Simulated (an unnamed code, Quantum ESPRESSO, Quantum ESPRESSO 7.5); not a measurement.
**STM maps of Y2NS2 MXene, 1 layer**

Aim: filled- and empty-state images of Y2NS2 MXene, 1 layer in the Tersoff-Hamann picture.

Calculated with Quantum ESPRESSO 7.5; plane-wave DFT, PBEsol, GBRV ultrasoft pseudopotentials (geometry and cross-check by the unnamed code with PAW datasets; geometry under PBE).

### Step 1. The starting structure

The cell holds 5 atoms: 2 S, 2 Y and 1 N. Its edges and angles: a = 3.406 Å, b = 3.406 Å, c = 22.561 Å, α = 90.0°, β = 90.0°, γ = 120.0°. It derives from Y2NS2. Vacuum lies along c.

### Step 2. Relaxation with the unnamed code

The geometry comes first, from a plane-wave PAW code, so that the later runs on this slab share one structure.

input.yaml reads:

```yaml
crystal:
  lattice:
    - [3.40626, 0.0, 0.0]
    - [-1.70313, 2.9499076919, 0.0]
    - [0.0, 0.0, 22.561055427]
  atoms:
    - { symbol: S, position: [0.3333333333, 0.6666666667, 0.3545933401] }
    - { symbol: "Y", position: [0.6666666667, 0.3333333333, 0.4404274569], spin: 1.0 }
    - { symbol: "N", position: [0.0, 0.0, 0.5] }
    - { symbol: "Y", position: [0.3333333333, 0.6666666667, 0.5595725431], spin: 1.0 }
    - { symbol: S, position: [0.6666666667, 0.3333333333, 0.6454066599] }
magnetization:
  spin_polarized: true
kpoints:
  mp_grid: { grid: [12, 12, 1] }
hamiltonian:
  xc: pbe
scf:
  occupations: { method: fermi_dirac, width: 0.05 }
  convergence: { dr2_threshold: 1.0e-08 }
relax:
  f_tol: 0.02
output:
  write_potential: true
  write_density: true
  volumetric_format: npy
```

Launch:

```console
dft run input.yaml --threads 4 --pin off --max-ram 8192MiB --backend cpu --events-out ev --progress --plain --runs-dir out
```

Numbers of over 12 decimals in the logs are rounded to 6 here.

The program printed:

```text
Engine: dft, aarch64-unknown-linux-gnu
Pseudopotentials: kind: paw
Pseudopotential: S, paw, valence charge 6, recommended cutoff 420 eV (normal), S.paw
Pseudopotential: Y, paw, valence charge 11, recommended cutoff 420 eV (normal), Y.paw
Pseudopotential: N, paw, valence charge 5, recommended cutoff 420 eV (normal), N.paw
Functional definition: PBE
  parameter kappa = 0.804
  parameter beta = 0.066725
  exchange = pbe_x(kappa = kappa, mu = beta*pi^2/3)
  correlation = pbe_c(beta = beta)
Crystal: 5 atoms, lattice volume = 226.697 Å³
Basis set: ecut = 420 eV, 4407 PW (Γ), exchange–correlation on 48×48×320 points (8 copies of the dense FFT grid, shifted against one another)
Bands: 26, of which v1, the nominal top of the filled ones, is band 20 counted from 1 (19 counted from 0)
Symmetry: 12 space group operations
Space group: P-3m1 (ITA 164), of the structure as read, at distance tolerance 6.1e-5 Å
Magnetic group: BNS 164.85 (UNI 1315), of the structure as read, at distance tolerance 6.1e-5 Å
k-points: 19 of 144
Non-local potential: S, projectors of the file, l = 0: 2, l = 1: 2, l = 2: 2
Non-local potential: Y, projectors of the file, l = 0: 3, l = 1: 2, l = 2: 2, l = 3: 1
Non-local potential: N, projectors of the file, l = 0: 2, l = 1: 2, l = 2: 1
PAW form: soft (Blöchl's): semilocal exchange-correlation on the pseudo side does not see the compensation charge
PAW one-centre angular grid: S, 110 points (default); XC on 64 Gauss nodes
PAW one-centre angular grid: Y, 590 points (default); XC on 64 Gauss nodes
PAW one-centre angular grid: N, 110 points (default); XC on 64 Gauss nodes
Initial density: superposition of atomic densities (neutral atoms: chi_scale 0, normalization atom)
Starting moments: Σ|m| = 2 μB on 2 of 5 sites
Initial wavefunctions: pseudopotential atomic-orbital guess
Functional: x = pbe(κ = 0.804, μ = 0.219515), c = pbe(β = 0.066725)
SCF iter   1: F=—  HF=-9894.228659 eV  |F-HF|=—  |Δ(HF+E_count)|=         —  Δρ=3.20e-2 (↑3.11e-2 ↓3.20e-2)  dr2=1.46e1  dr2_m=1.47e-1  M=0.422 μB ∫|m|=0.596 μB  β_m=0.30  ethr=3.10e-3  ⟨swp⟩=8.8  Hψ=5815  notcnv=0
Mixer restart at iter 1: flushing history
preconditioner: auto → LDOS  [metal: Δε(μ)=0.038 eV  Ē_g=9.029 eV  σ=0.050 eV  W_gap=0.19  n_scr=14 (ndim 8)  ℏωp=11.8 eV  f_vac=0.551  D(μ)=3.25/eV (n_scr^D=10)]
spin=Collinear: LDOS preconditioning applied to the charge; magnetization (m = ρ↑ − ρ↓) channel mixes plain (no charge-response kernel on spin).
SCF iter   2: F=—  HF=-9891.404740 eV  |F-HF|=—  |Δ(HF+E_count)|=    2.82e0  Δρ=1.14e-2 (↑1.14e-2 ↓1.10e-2)  dr2=1.24e0  dr2_m=8.73e-2  M=0.270 μB ∫|m|=0.474 μB  β_m=0.35  ethr=3.10e-3  ⟨swp⟩=3.3  Hψ=2134  notcnv=0  defer=44
SCF iter   3: F=—  HF=-9891.334042 eV  |F-HF|=—  |Δ(HF+E_count)|=   7.07e-2  Δρ=7.14e-3 (↑7.14e-3 ↓6.30e-3)  dr2=1.92e-1  dr2_m=3.25e-2  M=0.187 μB ∫|m|=0.357 μB  β_m=0.57  ethr=3.10e-3  ⟨swp⟩=2.2  Hψ=1585  notcnv=0  defer=45
SCF iter   4: F=—  HF=-9891.443024 eV  |F-HF|=—  |Δ(HF+E_count)|=         —  Δρ=2.01e-3 (↑2.01e-3 ↓1.79e-3)  dr2=2.11e-2  dr2_m=3.62e-3  M=0.065 μB ∫|m|=0.149 μB  β_m=0.57  ethr=4.92e-4  ⟨swp⟩=2.1  Hψ=1579  notcnv=0  defer=45
SCF iter   5: F=—  HF=-9891.445329 eV  |F-HF|=—  |Δ(HF+E_count)|=   2.30e-3  Δρ=9.13e-4 (↑8.31e-4 ↓9.13e-4)  dr2=5.57e-3  dr2_m=8.98e-4  M=0.041 μB ∫|m|=0.092 μB  β_m=0.79  ethr=5.41e-5  ⟨swp⟩=2.4  Hψ=1577  notcnv=0  defer=45
SCF iter   6: F=—  HF=-9891.447446 eV  |F-HF|=—  |Δ(HF+E_count)|=   2.12e-3  Δρ=2.20e-4 (↑2.16e-4 ↓2.20e-4)  dr2=1.47e-4  dr2_m=7.85e-5  M=0.013 μB ∫|m|=0.026 μB  β_m=0.87  ethr=1.43e-5  ⟨swp⟩=2.2  Hψ=1584  notcnv=0  defer=45
SCF iter   7: F=—  HF=-9891.447575 eV  |F-HF|=—  |Δ(HF+E_count)|=   1.29e-4  Δρ=1.43e-4 (↑1.43e-4 ↓7.83e-5)  dr2=6.70e-5  dr2_m=2.08e-5  M=0.008 μB ∫|m|=0.015 μB  β_m=0.89  ethr=3.77e-7  ⟨swp⟩=2.9  Hψ=1947  notcnv=0  defer=45
SCF iter   8: F=—  HF=-9891.447605 eV  |F-HF|=—  |Δ(HF+E_count)|=   3.00e-5  Δρ=4.22e-5 (↑3.10e-5 ↓4.22e-5)  dr2=9.46e-6  dr2_m=1.82e-6  M=0.004 μB ∫|m|=0.006 μB  β_m=0.84  ethr=1.72e-7  ⟨swp⟩=2.5  Hψ=1880  notcnv=0  defer=45
SCF iter   9: F=—  HF=-9891.447609 eV  |F-HF|=—  |Δ(HF+E_count)|=   3.26e-6  Δρ=1.00e-5 (↑1.00e-5 ↓8.77e-6)  dr2=2.52e-7  dr2_m=1.42e-7  M=0.002 μB ∫|m|=0.002 μB  β_m=0.90  ethr=2.42e-8  ⟨swp⟩=2.6  Hψ=1672  notcnv=0  defer=45
SCF iter  10: F=—  HF=-9891.447609 eV  |F-HF|=—  |Δ(HF+E_count)|=   4.15e-7  Δρ=4.66e-6 (↑4.66e-6 ↓4.36e-6)  dr2=2.09e-8  dr2_m=3.81e-8  M=0.001 μB ∫|m|=0.002 μB  β_m=0.95  ethr=6.46e-10  ⟨swp⟩=3.2  Hψ=2067  notcnv=0  defer=45
SCF iter  11: F=—  HF=-9891.447609 eV  |F-HF|=—  |Δ(HF+E_count)|=   1.05e-7  Δρ=2.95e-6 (↑2.87e-6 ↓2.95e-6)  dr2=2.17e-9  dr2_m=1.72e-8  M=0.001 μB ∫|m|=0.001 μB  β_m=0.98  ethr=5.35e-11  ⟨swp⟩=2.8  Hψ=2105  notcnv=0  defer=45
SCF iter  12: F=—  HF=-9891.447609 eV  |F-HF|=—  |Δ(HF+E_count)|=   6.28e-8  Δρ=1.68e-6 (↑1.68e-6 ↓1.62e-6)  dr2=9.23e-9  dr2_m=3.47e-9  M=0.000 μB ∫|m|=0.001 μB  β_m=0.93  ethr=5.56e-12  ⟨swp⟩=3.1  Hψ=2212  notcnv=0  defer=45
SCF iter  13: F=—  HF=-9891.447609 eV  |F-HF|=—  |Δ(HF+E_count)|=   9.52e-9  Δρ=8.21e-7 (↑7.43e-7 ↓8.21e-7)  dr2=4.79e-9  dr2_m=2.91e-10  M=0.000 μB ∫|m|=0.000 μB  β_m=0.82  ethr=5.56e-12  ⟨swp⟩=3.0  Hψ=2101  notcnv=0  defer=45
SCF iter  14: F=-9891.447609 eV  HF=-9891.447609 eV  |F-HF|=4.26e-10  |Δ(HF+E_count)|=   5.42e-9  Δρ=1.57e-7 (↑1.39e-7 ↓1.57e-7)  dr2=5.20e-11  dr2_m=2.90e-11  M=0.000 μB ∫|m|=0.000 μB  ethr=5.56e-12  ⟨swp⟩=6.2  Hψ=5922  notcnv=0
WARN: the starting moments were not kept: the SCF closed with an absolute magnetisation of 3.6e-5 μB, where they sum to 2 μB in size (2 sites). That is at most 0.1 of that sum. Measured as dr2_m measures the in/out step, that magnetisation stands 1.6e-10 eV from none, at or under the dr2_threshold of 1.0e-8 eV: it is no larger than a step whose dr2_m would equal this threshold. The system may hold no moment; this SCF [...]
SCF 1 converged in 14 iterations: F = -9891.447609 eV  dr2 = 5.20e-11
  greatest PAW one-centre occupation: 0.993 electrons in one spin orbital (limit 2), on the Y atom at site 3 (counted from 0), in its partial waves of l = 0
relax step   1: F+E_penalty+E_count = -9891.44760934 eV  Δ(F+E_penalty+E_count) = +0.000e0 eV  max|allowed force component| = 2.092e0 eV/Å  Δτ_max = 0.0000 Å  (14 SCF iters, accepted)
Initial density: handed on by an earlier stage of this run
Starting moments: Σ|m| = 2 μB on 2 of 5 sites; this step starts from the density that it was given
Initial wavefunctions: those handed on with the density
iter 1 solved again at ethr=2.83e-3 eV; its pass at ethr=3.10e-3 eV (dr2=1.10e0 eV) is discarded
[...]
SCF iter   8: F=—  HF=-9891.671945 eV  |F-HF|=—  |Δ(HF+E_count)|=   1.53e-7  Δρ=3.60e-6 (↑3.11e-6 ↓3.60e-6)  dr2=1.52e-8  dr2_m=2.16e-8  M=-0.001 μB ∫|m|=0.001 μB  β_m=0.86  ethr=2.23e-10  ⟨swp⟩=2.9  Hψ=1952  notcnv=0  defer=54
iter 9 did not close the SCF: its close was put off for a magnetic moment that had not settled (scf_convergence_deferred on its scf_iter line)
SCF iter   9: F=-9891.671945 eV  HF=-9891.671945 eV  |F-HF|=1.11e-8  |Δ(HF+E_count)|=   6.03e-8  Δρ=2.12e-6 (↑2.12e-6 ↓2.07e-6)  dr2=1.42e-9  dr2_m=8.87e-9  M=-0.001 μB ∫|m|=0.001 μB  β_m=0.93  ethr=2.56e-11  ⟨swp⟩=9.3  Hψ=6490  notcnv=0
iter 10 did not close the SCF: its close was put off for a magnetic moment that had not settled (scf_convergence_deferred on its scf_iter line)
SCF iter  10: F=-9891.671945 eV  HF=-9891.671945 eV  |F-HF|=2.87e-9  |Δ(HF+E_count)|=   2.95e-8  Δρ=8.55e-7 (↑8.55e-7 ↓7.78e-7)  dr2=1.62e-9  dr2_m=1.05e-9  M=-0.000 μB ∫|m|=0.000 μB  β_m=0.90  ethr=3.64e-12  ⟨swp⟩=6.0  Hψ=6575  notcnv=0
SCF iter  11: F=-9891.671945 eV  HF=-9891.671945 eV  |F-HF|=3.18e-10  |Δ(HF+E_count)|=   6.10e-9  Δρ=2.00e-7 (↑1.43e-7 ↓2.00e-7)  dr2=2.12e-10  dr2_m=2.54e-11  M=-0.000 μB ∫|m|=0.000 μB  ethr=3.64e-12  ⟨swp⟩=6.4  Hψ=6228  notcnv=0
the starting moments were not kept: the SCF closed with an absolute magnetisation of 2.9e-5 μB, where they sum to 2 μB in size (2 sites). That is at most 0.1 of that sum. Measured as dr2_m measures the in/out step, that magnetisation stands 1.0e-10 eV from none, at or under the dr2_threshold of 1.0e-8 eV: it is no larger than a step whose dr2_m would equal this threshold.
SCF 3 converged in 11 iterations: F = -9891.671945 eV  dr2 = 2.12e-10
relax step   3: F+E_penalty+E_count = -9891.67194500 eV  Δ(F+E_penalty+E_count) = -2.066e-1 eV  max|allowed force component| = 1.740e-1 eV/Å  Δτ_max = 0.1174 Å  (11 SCF iters, accepted)
[...]
relax step   4: F+E_penalty+E_count = -9891.67582862 eV  Δ(F+E_penalty+E_count) = -3.884e-3 eV  max|allowed force component| = 8.688e-2 eV/Å  Δτ_max = 0.0394 Å  (10 SCF iters, accepted)
SCF iter   1: F=—  HF=-9891.676663 eV  |F-HF|=—  |Δ(HF+E_count)|=         —  Δρ=1.74e-4 (↑1.73e-4 ↓1.74e-4)  dr2=1.07e-3  dr2_m=1.50e-6  M=-0.000 μB ∫|m|=0.001 μB  β_m=0.65  ethr=2.81e-5  ⟨swp⟩=2.0  Hψ=2097  notcnv=0  defer=54
preconditioner: auto → LDOS  [metal: Δε(μ)=0.063 eV  Ē_g=14.211 eV  σ=0.050 eV  W_gap=0.30  n_scr=14 (ndim 8)  ℏωp=14.6 eV  f_vac=0.564  D(μ)=3.01/eV (n_scr^D=10)]
spin=Collinear: LDOS preconditioning applied to the charge; magnetization (m = ρ↑ − ρ↓) channel mixes plain (no charge-response kernel on spin).
SCF iter   2: F=—  HF=-9891.676713 eV  |F-HF|=—  |Δ(HF+E_count)|=   5.02e-5  Δρ=8.66e-5 (↑8.49e-5 ↓8.66e-5)  dr2=7.25e-5  dr2_m=2.91e-7  M=-0.000 μB ∫|m|=0.000 μB  β_m=0.46  ethr=2.74e-6  ⟨swp⟩=2.0  Hψ=1532  notcnv=0  defer=54
SCF iter   3: F=—  HF=-9891.676714 eV  |F-HF|=—  |Δ(HF+E_count)|=   3.37e-7  Δρ=3.79e-5 (↑3.72e-5 ↓3.79e-5)  dr2=2.42e-5  dr2_m=1.23e-7  M=-0.000 μB ∫|m|=0.000 μB  β_m=0.56  ethr=1.86e-7  ⟨swp⟩=2.4  Hψ=1515  notcnv=0  defer=54
SCF iter   4: F=—  HF=-9891.676722 eV  |F-HF|=—  |Δ(HF+E_count)|=   8.63e-6  Δρ=1.17e-5 (↑1.17e-5 ↓1.14e-5)  dr2=1.48e-6  dr2_m=8.08e-9  M=-0.000 μB ∫|m|=0.000 μB  β_m=0.64  ethr=6.21e-8  ⟨swp⟩=2.2  Hψ=1258  notcnv=0  defer=54
SCF iter   5: F=—  HF=-9891.676725 eV  |F-HF|=—  |Δ(HF+E_count)|=   2.48e-6  Δρ=2.99e-6 (↑2.86e-6 ↓2.99e-6)  dr2=6.39e-8  dr2_m=4.29e-10  M=-0.000 μB ∫|m|=0.000 μB  β_m=0.71  ethr=3.78e-9  ⟨swp⟩=2.6  Hψ=1742  notcnv=0  defer=54
SCF iter   6: F=-9891.676725 eV  HF=-9891.676725 eV  |F-HF|=5.32e-9  |Δ(HF+E_count)|=   4.47e-7  Δρ=6.92e-7 (↑6.92e-7 ↓6.30e-7)  dr2=7.30e-9  dr2_m=1.06e-11  M=-0.000 μB ∫|m|=0.000 μB  ethr=2.56e-11  ⟨swp⟩=7.5  Hψ=6992  notcnv=0
the starting moments were not kept: the SCF closed with an absolute magnetisation of 8.5e-6 μB, where they sum to 2 μB in size (2 sites). That is at most 0.1 of that sum. Measured as dr2_m measures the in/out step, that magnetisation stands 6.6e-12 eV from none, at or under the dr2_threshold of 1.0e-8 eV: it is no larger than a step whose dr2_m would equal this threshold.
SCF 5 converged in 6 iterations: F = -9891.676725 eV  dr2 = 7.30e-9
relax step   5: F+E_penalty+E_count = -9891.67672536 eV  Δ(F+E_penalty+E_count) = -8.967e-4 eV  max|allowed force component| = 9.450e-3 eV/Å  Δτ_max = 0.0115 Å  (6 SCF iters, accepted)
NSCF: frozen V_eff on 19 k-points
the band table was solved once a step of the walk had ended and its energy, with any forces and stress, was formed, with the checks that follow a solve (6741 applications of the Hamiltonian). They found nothing against the state; the energy, forces and stress were not computed again (output.eigenvalues in the input reference)
WARN: The output density's exchange-correlation potential varies sharply where the density is thin. Do not read a vacuum level from v_tot or v_xc, or from such a field of the output density. On a cell that repeats whose density bears no net charge and no dipole along the vacuum's axis use v_es (v_loc + v_h of the components); under efield.dipole_correction with no amplitude use v_es + v_field, which holds any externa [...]
SCF converged after 6 iterations
Magnetization: -0.0000 μB (19.5000 up, 19.5000 down)
Absolute magnetization: 0.0000 μB (∫|ρ↑−ρ↓|, with the PAW one-centre terms)
Spin contamination: 0.0000 ħ² per cell (⟨S²⟩ above its minimum at these occupations)
Per-site moments (μB) at R_I (Å): [(-2.1701740303487785e-6, 1.101832), (9.656717154896104e-8, 1.003378), (-1.2655271474874206e-6, 1.003378), (9.656717155377695e-8, 1.003378), (-2.1701740303701564e-6, 1.101832)]
Free energy (F): -9891.676725 eV
Harris-Foulkes:  -9891.676725 eV  (|F-HF|=5.32e-9)
Internal energy: -9891.652265 eV  (E = F + TS)
E sigma→0 (E₀):  -9891.664495 eV
Entropy (-TS):   -0.024460 eV (-4.892 meV/atom)
Fermi energy:    -0.368024 eV
--- Per-component energies (eV) ---
  E_band       = -533.021606
  E_kinetic    = 961.552270
  E_local      = -24451.085718  (includes V_loc(G=0)·N_el)
  E_nonlocal   = 202.416760
  E_hartree    = 11772.260793
  E_xc         = -605.361366
  E_vxc        = -655.141159  (∫ρ·V_xc dr)
  E_paw        = -6978.363095  (= ΣΔE_a)
  E_vpaw       = -135.276957  (= ΣTr[D̂ρ^β])
  E_aug_tail   = 0.000103  (compensation charges beyond the density's cutoff)
  E_ewald      = 9206.927990
  E_smearing   = -0.024460  (= −TS)
  E_closure    = 0.000000  (closes the sum)
  Σ components = -9891.676725   (vs F -9891.676725, Δ=0.00e0)
--- Forces (eV/Å), atoms counted from 1 ---
  atom   1  S      0.00000000     0.00000000    -0.00439089
  atom   2  Y      0.00000000    -0.00000000     0.00945018
  atom   3  N      0.00000000     0.00000000     0.00000000
  atom   4  Y     -0.00000000     0.00000000    -0.00945018
  atom   5  S      0.00000000    -0.00000000     0.00439089
  max |Σ_I F_I| component: 4.63e-18 eV/Å
--- Band table (eV; the first three rows and the last of 38) ---
  k-point 0 ↑: bands = [... 16 lower, -0.1423, -0.1423, 0.3672, 0.3672, 2.0750, 3.0240, 3.0240, 3.2604, ... 2 higher]
  k-point 1 ↑: bands = [... 16 lower, -0.2911, -0.1775, -0.0943, 0.2392, 2.1480, 2.6643, 3.1835, 3.6184, ... 2 higher]
  k-point 2 ↑: bands = [... 16 lower, -1.0410, -0.6952, -0.2960, -0.0101, 1.7934, 2.7284, 3.6096, 3.6470, ... 2 higher]
  k-point 18 ↓: bands = [... 16 lower, -2.0589, -2.0589, -1.6633, -1.6633, 3.3621, 3.3621, 3.3656, 4.5161, ... 2 higher]
--- Relaxed structure (5 steps of the walk, 5 accepted, 0 SCFs on fresh bases) ---
  F+E_penalty+E_count = -9891.67672536 eV   max|allowed force component| = 9.450e-3 eV/Å
  atoms:
    - { symbol: S, position: [0.333333, 0.666667, 0.356431] }
    - { symbol: Y, position: [0.666667, 0.333333, 0.436550] }
    - { symbol: N, position: [0, 0, 0.500000] }
    - { symbol: Y, position: [0.333333, 0.666667, 0.563450] }
    - { symbol: S, position: [0.666667, 0.333333, 0.643569] }
```

It took 26 s on 4 threads of Arm Neoverse V2, shared host; peak memory 0.73 GiB.

The steps of the relaxation:

```tsv
step	energy less that of the first step (eV)	largest force component (eV/Å)
1	0.0000	2.0922
2	-0.0177	1.8518
3	-0.2243	0.1740
4	-0.2282	0.0869
5	-0.2291	0.0095
```

The atoms that moved most (Å):

```tsv
atom	dx	dy	dz	length
Y2	0.000	0.000	-0.087	0.087
Y4	0.000	0.000	0.087	0.087
S5	0.000	0.000	-0.041	0.041
S1	0.000	0.000	0.041	0.041
```

The relaxed structure:

```xyz
5
Lattice="3.4063 0.0000 0.0000 -1.7031 2.9499 0.0000 0.0000 0.0000 22.5611" Properties=species:S:1:pos:R:3
S     0.0000    1.9666    8.0415
Y     1.7031    0.9833    9.8490
N     0.0000    0.0000   11.2805
Y     0.0000    1.9666   12.7120
S     1.7031    0.9833   14.5196
```

The relaxation lowers the energy by 46 meV an atom.

Read from the output:

| Quantity | Value |
| --- | --- |
| free energy | -9891.6767 eV |
| energy at zero smearing | -9891.6645 eV |
| smearing term TS | 0.02446 eV |
| Fermi energy | -0.3680 eV |
| symmetry operations | 12 |

(Part 1 of 6 ends here.)

[Logs are printed without paths, hosts, clocks, repeated set-up lines and the standing remarks that a program may print on its own settings, such as how far it seeks lower states.]

[Hosts, paths, dates, database ids (printed as entryN), source tags and the programs' standing remarks are cut or masked in the printed files.]

[Maps of the electrostatic potential energy from the unnamed code leave out the sawtooth potential of an applied field or a dipole correction, so their vacuum need not be flat; planar profiles and work functions include it.]
